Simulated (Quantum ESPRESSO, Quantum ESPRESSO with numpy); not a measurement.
# TiO2 (invented, CdI2 type): polar coupling, polarons and model mobilities

Wanted: Fröhlich constants, polaron energies and a first estimate of mobilities in TiO2 (invented, CdI2 type). The cell was relaxed beforehand at this level; its volume lies 17.3 % over that of the starting entry.

Main program and level: Quantum ESPRESSO 7.5; DFT PBE, scalar-relativistic, plane waves, GBRV ultrasoft pseudopotentials.

## Step 1: The starting structure

The structure is trigonal, space group P-3m1 (No. 164). Conventional cell: a = 2.991 Å, b = 2.991 Å, c = 5.497 Å, α = 90.00°, β = 90.00°, γ = 120.00°. Nearest to Ti lie 6 O at 1.98 Å. Nearest to O lie 3 Ti at 1.98 Å. Farther neighbours and most contacts between anions are not listed.

## Step 2: Ground state

The self-consistent density of the unstrained cell, on which its band runs build.

Input file scf.in:

```
&CONTROL
  calculation = 'scf'
  prefix      = 'x'
  outdir      = './tmp'
  pseudo_dir  = './pseudo'
  tprnfor     = .true.
  tstress     = .true.
/
&SYSTEM
  ibrav       = 0
  nat         = 3
  ntyp        = 2
  ecutwfc     = 45.0
  ecutrho     = 270.0
  occupations = 'fixed'
  nbnd        = 14
/
&ELECTRONS
  conv_thr         = 1.0d-12
  mixing_beta      = 0.7
  electron_maxstep = 100
/
ATOMIC_SPECIES
 Ti     47.8670  Ti.upf
 O      15.9990  O.upf
CELL_PARAMETERS angstrom
     2.990746813    0.000000000    0.000000000
    -1.495373407    2.590062717    0.000000000
     0.000000000    0.000000000    5.496738145
ATOMIC_POSITIONS crystal
 Ti     0.000000000   0.000000000   0.000000000
 O      0.333333333   0.666666667   0.175730090
 O      0.666666667   0.333333333   0.824269910
K_POINTS automatic
 9 9 6 0 0 0
```

Command:

```sh
OMP_NUM_THREADS=1 mpirun -n 4 pw.x -nk 4 -in scf.in > scf.out
```

Log:

```text
Program PWSCF v.7.5

     This program is part of the open-source Quantum ESPRESSO suite
     for quantum simulation of materials; please cite
         "P. Giannozzi et al., J. Phys.:Condens. Matter 21 395502 (2009);
         "P. Giannozzi et al., J. Phys.:Condens. Matter 29 465901 (2017);
         "P. Giannozzi et al., J. Chem. Phys. 152 154105 (2020);
     in publications or presentations arising from this work. More details at

     Message from routine setup:
[...]
Total force =     0.000168     Total SCF correction =     0.000001

     Computing stress (Cartesian axis) and pressure

     negative rho (up, down):  1.184E-03 0.000E+00
          total   stress  (Ry/bohr**3)                   (kbar)     P=       -0.66
[...]
-0.00000000  -0.00000471   0.00000000           -0.00       -0.69        0.00
   0.00000000   0.00000000  -0.00000408            0.00        0.00       -0.60

     Writing all to output data dir ./tmp/x.save/ :
     XML data file, charge density, pseudopotentials, collected wavefunctions

   JOB DONE.
[key lines of the parts left out:]
!    total energy              =    -184.20122633 Ry
convergence has been achieved in  29 iterations
```

Elapsed: 11 s, on 4 MPI ranks of Intel Xeon Platinum 8488C (Sapphire Rapids), shared host; peak memory 0.09 GiB.

This step gave:

```
free energy                  : -2506.1854 eV
energy per atom              : -835.3951 eV
volume per atom              : 14.19 Å³
pressure                     : -0.06600 GPa
gap on the ground-state mesh : 2.681 eV
```

At this level the gap is 2.68 eV on the k-mesh of the self-consistent run, which can miss the band edges.

## Step 3: Curvature at the band edges

The curvature is taken from levels at small steps around each extremum, in 13 directions and at two step lengths.

Input file bands.in:

```
&CONTROL
  verbosity = 'high'
  calculation = 'bands'
  prefix      = 'x'
  outdir      = './tmp'
  pseudo_dir  = './pseudo'
/
&SYSTEM
  nbnd = 21
  ibrav       = 0
  nat         = 3
  ntyp        = 2
  ecutwfc     = 45.0
  ecutrho     = 270.0
  occupations = 'fixed'
/
&ELECTRONS
  diago_full_acc = .true.
  diago_thr_init = 1.0d-9
  conv_thr         = 1.0d-12
  mixing_beta      = 0.7
  electron_maxstep = 100
/
ATOMIC_SPECIES
 Ti     47.8670  Ti.upf
 O      15.9990  O.upf
CELL_PARAMETERS angstrom
     2.990746813    0.000000000    0.000000000
    -1.495373407    2.590062717    0.000000000
     0.000000000    0.000000000    5.496738145
ATOMIC_POSITIONS crystal
 Ti     0.000000000   0.000000000   0.000000000
 O      0.333333333   0.666666667   0.175730090
 O      0.666666667   0.333333333   0.824269910
K_POINTS crystal
 265
   0.000000000  0.000000000 -0.500000000 1
   0.019039686 -0.009519843 -0.500000000 1
   0.000000000  0.016488851 -0.500000000 1
   0.000000000  0.000000000 -0.465006678 1
   0.013463091  0.004927833 -0.500000000 1
   0.013463091 -0.018390924 -0.500000000 1
   0.013463091 -0.006731545 -0.475255985 1
   0.013463091 -0.006731545 -0.524744015 1
      [... 257 more points cut here ...]
```

Command:

```sh
OMP_NUM_THREADS=1 mpirun -n 4 pw.x -nk 4 -in bands.in > bands.out
```

Log:

```text
[banner, memory and clock lines left out]
Program PWSCF v.7.5

     Atomic positions and unit cell read from directory:
     ./tmp/x.save/

     Message from routine setup:
     using ibrav=0 with symmetry is DISCOURAGED, use correct ibrav instead

     G-vector sticks info

     bravais-lattice index     =            0
     lattice parameter (alat)  =       5.6517  a.u.
     unit-cell volume          =     287.3370 (a.u.)^3
     number of atoms/cell      =            3
     number of atomic types    =            2
     number of electrons       =        24.00
[...]
10.8812  12.7748  13.8443  16.8597  23.8526

          k = 0.0000 0.0190-0.2720 (  1426 PWs)   bands (ev):

[...]
10.8812  12.7748  13.8443  16.8597  23.8526

          k = 0.0000 0.0000-0.2530 (  1426 PWs)   bands (ev):

[...]
10.8830  12.7266  13.8721  16.8500  23.8386

     [... levels at further points cut ...]
          k = 0.0082-0.0082-0.0082 (  1482 PWs)   bands (ev):

   -52.3322 -28.6049 -28.3251 -28.3246 -13.3846 -11.5944   0.2441   0.3847
     0.3863   3.5813   3.8073   3.8104   6.7032   6.7040   8.3782  10.8702
    10.8727  11.3925  15.2000  17.4072  22.3367

     XML data file, pseudopotentials, collected wavefunctions
```

It took 9.8 s on 4 MPI ranks; peak memory 0.09 GiB; 38 s of CPU time.

This step gave:

- gap: 2.639 eV
- least direct gap at the extrema: 2.888 eV

Principal masses from central differences at 0.008 and 0.03 1/Å; none where several bands meet, where no mass tensor could be fitted or where the gap at the point is too small for a parabola; 0.04 and 0.08 1/Å away from Γ, extrapolated to zero step, since the plane-wave count jumps with k. Band extrema:

```csv
band,point,k1,k2,k3,valleys in the zone,degeneracy,E - E_VBM (eV),direct gap there (eV),m1 (m_e),m2 (m_e),m3 (m_e),DOS mass of one valley (m_e),conductivity mass (m_e),non-parabolicity (1/eV)
conduction,A,0,0,0.5,1,2,2.639,2.892,-,-,-,-,-,-
conduction,K,0.3333,0.3333,0,2,1,2.828,3.937,1.78,1.79,13.9,3.54,2.52,-
conduction,L,0,-0.5,0.5,3,1,2.876,3.509,1.79,2.17,28.4,4.8,2.84,-
valence,Γ-K 0.41,0.1379,0.1379,0,6,1,0,3.259,1.1,3.22,4.79,2.57,2.1,-
valence,Γ,0,0,0,1,2,-0.2476,2.888,-,-,-,-,-,-
```

The refined gap is 2.639 eV, 42 meV under the value on the ground-state mesh, which misses an extremum.

## Step 4: Deformation potentials

Levels of different cells share no zero. Differences between bands need none; single edges are taken against the potential at the nuclei and a deep semicore band.

This step: DFT PBE, scalar-relativistic, plane waves, GBRV ultrasoft pseudopotentials (Quantum ESPRESSO with numpy post-processing).

This step gave:

```
modulus for uniform scaling (Voigt)     : 81.8 GPa
conduction volume potential             : 0.487 eV, from the deepest semicore band
valence volume potential                : 2.909 eV, from the deepest semicore band
longitudinal constants                  : 296, 296, 2.2 GPa, along x, y and z of the run's Cartesian frame, ions relaxed
effective acoustic potentials           : 1.53, 3.25 eV, electrons and holes, as the scattering model takes them: the volume part, with a shear part where a uniaxial potential or b and d were obtained; below cubic symmetry the r.m.s. over the strain directions that were run, each counted once
bulk modulus                            : 2.2 GPa
volume deformation potential of the gap : -2.422 eV, dE_gap/dlnV
```

Central differences at +-0.01; hydro per unit volume strain; mean over a degenerate set; potential at the nuclei: smooth potential under a Gaussian of 0.2 Å, mean over atoms; neither reference gives absolute potentials. Deformation, by row:

```csv
strain,band,point,kx (Å⁻¹),ky (Å⁻¹),kz (Å⁻¹),"dE/d(strain), from the electrostatic potential at the nuclei (eV)",the same from the deepest semicore band (eV),lowest branch less the mean (eV),highest branch less the mean (eV)
hydro,conduction,A,0,0,-0.572,-1.018,0.487,0,0
hydro,conduction,K,-1.401,0,0,-2.608,-1.103,-,-
hydro,conduction,L,-1.05,0.606,-0.572,0.683,2.188,-,-
hydro,valence,Γ-K 0.41,-0.58,0,0,1.404,2.909,-,-
xx,conduction,A,0,0,-0.572,-1.525,0.728,-2.045,2.045
xx,conduction,K,-1.401,0,0,-3.997,-1.744,-,-
xx,conduction,L,-1.05,0.606,-0.572,1.298,3.55,-,-
xx,conduction,L,0,-1.213,-0.572,0.479,2.732,-,-
xx,valence,Γ-K 0.41,-0.58,0,0,2.203,4.456,-,-
xx,valence,Γ-K 0.41,-0.29,-0.502,0,2.387,4.639,-,-
zz,conduction,A,0,0,-0.572,0.02,0.02,0,0
zz,conduction,K,-1.401,0,0,0.176,0.176,-,-
zz,conduction,L,-1.05,0.606,-0.572,0.033,0.034,-,-
zz,valence,Γ-K 0.41,-0.58,0,0,-0.433,-0.433,-,-
```

One per cent more volume, by uniform scaling, moves the gap of 2.64 eV by -24 meV.

## Step 5: Linear response at Γ

Polar scattering is set by the two dielectric constants and the longitudinal optical modes, which linear response at the zone centre gives.

This step: DFT PBE, scalar-relativistic, plane waves, GBRV ultrasoft pseudopotentials (Quantum ESPRESSO 7.5).

Input file ph.in:

```
phonons
&INPUTPH
  prefix = 'x'
  outdir = './tmp'
  fildyn = 'g.dyn'
  tr2_ph = 1.0d-16
  epsil  = .true.
/
0.000000000 0.000000000 0.000000000
```

scf.in is that of step 2.

Command:

```sh
OMP_NUM_THREADS=1 mpirun -n 4 ph.x -nk 4 -in ph.in > ph.out
```

Log:

```text
[banner, memory and clock lines left out]
Program PHONON v.7.5

     ./tmp/x.save/

     IMPORTANT: XC functional enforced from input :
     Exchange-correlation= PBE
                           (   1   4   3   4   0   0   0)
     Any further DFT definition will be discarded
     Please, verify this is what you really want

     G-vector sticks info

     Check: negative core charge=   -0.000005

     negative rho (up, down):  1.184E-03 0.000E+00
     Reading collected, re-writing distributed wavefunctions in ./tmp/

     Number and degeneracy of irreps per q-point
[...]
freq (    8) =      16.895315 [THz] =     563.567047 [cm-1]
     freq (    9) =      17.304406 [THz] =     577.212841 [cm-1]
 **************************************************************************

     Mode symmetry, D_3d (-3m)  point group:

     freq (   1-   2) =          1.0  [cm-1]   --> E_u  L_3'       I
     freq (   3-   3) =          8.7  [cm-1]   --> A_2u L_2'       I
     freq (   4-   5) =        114.7  [cm-1]   --> E_u  L_3'       I
     freq (   6-   7) =        480.1  [cm-1]   --> E_g  L_3        R
     freq (   8-   8) =        563.6  [cm-1]   --> A_2u L_2'       I
     freq (   9-   9) =        577.2  [cm-1]   --> A_1g L_1        R
```

Wall time 2.1 min (4 MPI ranks); peak memory 0.17 GiB; 8.4 min of CPU time.

ε∞:

```
6.19 0.00 0.00
0.00 6.19 0.00
0.00 0.00 2.22
```

Born charge (rows field, columns displacement), before the sum rule (e), principal values of the symmetric part by kind of site:

```csv
atom,atoms with these values,low,middle,high,mean
Ti1,1,1.54,7.04,7.04,5.21
O2,2,-3.52,-3.52,-0.77,-2.61
```

In full for Ti1:

```
7.04 0.00 0.00
0.00 7.04 0.00
0.00 0.00 1.54
```

Normalised displacements of the dynamical-matrix file; no sum rule. The modes at Γ (shares of kinetic energy by element, %):

```csv
mode,frequency (cm⁻¹),symmetry,Ti %,O %
1,1.0,E_u L_3' I,60,40
2,1.0,E_u L_3' I,60,40
3,8.7,A_2u L_2' I,60,40
4,114.7,E_u L_3' I,40,60
5,114.7,E_u L_3' I,40,60
6,480.1,E_g L_3 R,0,100
7,480.1,E_g L_3 R,0,100
8,563.6,A_2u L_2' I,40,60
9,577.2,A_1g L_1 R,0,100
```

Displacements in mode 5 (114.7 cm⁻¹), the largest set to 1:
```
Ti1  0.67  0.23  0.00
O2  -1.00 -0.34  0.00
O3  -1.00 -0.34  0.00
```

Displacements in mode 9 (577.2 cm⁻¹), the largest set to 1:
```
Ti1  0.00  0.00  0.00
O2   0.00  0.00 -1.00
O3   0.00  0.00  1.00
```

The three lowest modes stand at up to 9 cm⁻¹ in size, where pure translations would give zero.

## Step 6: dynmat.x

The dynamical matrix is diagonalised with the sum rule, and the modes' dipoles give the ionic part of the static constant.

Input file dynmat.in:

```
&INPUT
  fildyn = 'g.dyn'
  asr    = 'simple'
  fileig = 'dynmat.eig'
  lperm  = .true.
/
```

Command:

```sh
dynmat.x -in dynmat.in > dynmat.out
```

Log:

```text
[banner, memory and clock lines left out]
Program DYNMAT v.7.5

     Reading Dynamical Matrix from file g.dyn
     ...Force constants read
     ...epsilon and Z* read
     A direction for q was not specified:TO-LO splitting will be absent

     Polarizability (A^3 units)
     multiply by 0.437066 for Clausius-Mossotti correction
        17.575981    0.000000    0.000000
         0.000000   17.575981    0.000000
         0.000000   -0.000000    4.125098

     IR activities are in (D/A)^2/amu units

# mode   [cm-1]    [THz]      IR
    1     -0.00   -0.0000    0.0000
[...]
... with zone-center polar mode contributions
[...]
0.000000  233.127021    0.000000
         0.000000    0.000000    2.669330

0    -0.427348   0.000000   )
 (  0.000000   0.000000     0.000000   0.000000     0.639286   0.000000   )
 ( -0.000000   0.000000    -0.000000   0.000000     0.639286   0.000000   )
     freq (    9) =      17.299214 [THz] =     577.039661 [cm-1]
 ( -0.000000   0.000000    -0.000000   0.000000     0.000000   0.000000   )
 ( -0.000000   0.000000    -0.000000   0.000000    -0.707107   0.000000   )
 (  0.000000   0.000000     0.000000   0.000000     0.707107   0.000000   )
 **************************************************************************
```

It took 0.61 s on 1 thread; peak memory 0.17 GiB.

Unit eigenvectors of the mass-weighted matrix after the sum rule; no LO-TO term. The modes at Γ (shares of kinetic energy by element, %):

```csv
mode,frequency (cm⁻¹),symmetry,Ti %,O %
1,0.0,E_u L_3' I,60,40
2,0.0,E_u L_3' I,60,40
3,0.0,A_2u L_2' I,60,40
4,114.8,E_u L_3' I,40,60
5,114.8,E_u L_3' I,40,60
6,480.2,E_g L_3 R,0,100
7,480.2,E_g L_3 R,0,100
8,563.5,A_2u L_2' I,40,60
9,577.0,A_1g L_1 R,0,100
```

Each mode apart, no LO-TO term. Lines of the infrared spectrum (strongest = 100):

```csv
position (cm⁻¹),lines merged,label,"IR intensity, relative"
115,2,E_u L_3' I,100
480,2,E_g L_3 R,0.0
563,1,A_2u L_2' I,2.4
577,1,A_1g L_1 R,0.0
```

ε₀ (ions relaxed, fixed cell):

```
233.1   0.0   0.0
  0.0 233.1   0.0
  0.0   0.0   2.7
```

The highest mode in this list at Γ, 577.0 cm⁻¹, is mostly motion of O (100 % of the kinetic energy). The strongest infrared line lies at 115 cm⁻¹ (E_u L_3' I).

(Continued in part 2 of 2.)

[Launcher and loader lines and one remark on files are left out of these logs.]

[Logs are printed without paths, hosts, clocks, repeated set-up lines and the standing remarks that a program may print on its own settings, such as how far it seeks lower states.]

[Hosts, paths, dates, database ids (printed as entryN), source tags and the programs' standing remarks are cut or masked in the printed files.]
